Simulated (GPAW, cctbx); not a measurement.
# What do these deviations say about the bonding?

TlSe2, Pnnm (no. 58), a = 5.6514 Å, b = 7.3035 Å, c = 4.8089 Å, α = 90.00°, β = 90.00°, γ = 90.00°.

```
atom  mult.       x       y    z
 Tl1      2     1/2     1/2  1/2
 Se1      4  0.6687  0.0909  1/2
```

The cell comes from substitution in a known structure type and wasn't matched to any measured phase.

Absolute values of the static structure factors of the conventional cell from DFT (PBE, GPAW) against free spherical atoms, in electrons:

| hkl | d (Å) | free atoms | crystal |
| --- | --- | --- | --- |
| 110 | 4.470 | 100.85 | 100.76 |
| 011 | 4.016 | 47.65 | 47.36 |
| 101 | 3.662 | 206.21 | 206.39 |
| 020 | 3.652 | 197.42 | 197.60 |
| 111 | 3.274 | 54.80 | 54.86 |
| 120 | 3.067 | 90.73 | 91.00 |
| 200 | 2.826 | 82.99 | 82.62 |
| 210 | 2.635 | 50.54 | 50.95 |
| 121 | 2.586 | 160.86 | 160.57 |
| 002 | 2.404 | 242.88 | 242.43 |

**Question.** Which way does charge move, and which reflections show it best?

Project each element's phase sum on the total phase. |F| rises if density moves to atoms that scatter in phase and falls if it moves to atoms that scatter against it; the rule is for low angles, since changes of shape take over beyond. Where all elements are in phase the terms compete, and the compactness of the donor's and the acceptor's density matters too.

| hkl | Tl in phase | Se in phase | change (e) | (%) |
| --- | --- | --- | --- | --- |
| 110 | +2.0 | -1.6 | -0.09 | -0.1 |
| 011 | +2.0 | -3.4 | -0.28 | -0.6 |
| 101 | +2.0 | +2.0 | +0.18 | +0.1 |
| 020 | +2.0 | +1.7 | +0.18 | +0.1 |
| 111 | 0.0 | +1.9 | +0.06 | +0.1 |
| 120 | 0.0 | +3.2 | +0.26 | +0.3 |
| 200 | +2.0 | -2.1 | -0.36 | -0.4 |
| 210 | 0.0 | +1.8 | +0.41 | +0.8 |

Low-angle reflections that set elements apart and change by more than 0.05 e: 110, 011, 111, 120, 200 and 210. The signs fit a gain of density on Se and a loss on Tl. The best witness is 210, +0.8 %, where Se enters with +1.8. The real-space density agrees: Voronoi charges Tl +0.16, Se -0.08 e. The shortest bond, Se–Se, has Δρ = +0.10 e/Å³ at its midpoint, a covalent bond charge.

Wall times of the underlying runs (TlSe2), on shared hosts:

| program | run | level | atoms | k-mesh | cutoff | hardware | wall time |
| --- | --- | --- | --- | --- | --- | --- | --- |
| GPAW | relaxation | PBE | 6 | 4×3×2 | 570 eV | 4 MPI ranks of Arm Neoverse V1 | 4.9 min |
| GPAW | SCF and density | PBE | 6 | 4×4×3 | 450 eV | 4 MPI ranks of Arm Neoverse V1 | 18 s |
| cctbx | structure factors | – | – | – | – | 1 thread of Arm Neoverse V1 | 0.3 s |

Each time is that of one step. Some steps read the files of earlier runs, which need not all be listed here.

[Outputs are excerpts: Python notices, other lines and further rows are left out; steps that failed or that the build refused (PBEsol, TPSS) are not shown.]

[Logs are printed without paths, hosts, clocks, repeated set-up lines and the standing remarks that a program may print on its own settings, such as how far it seeks lower states.]
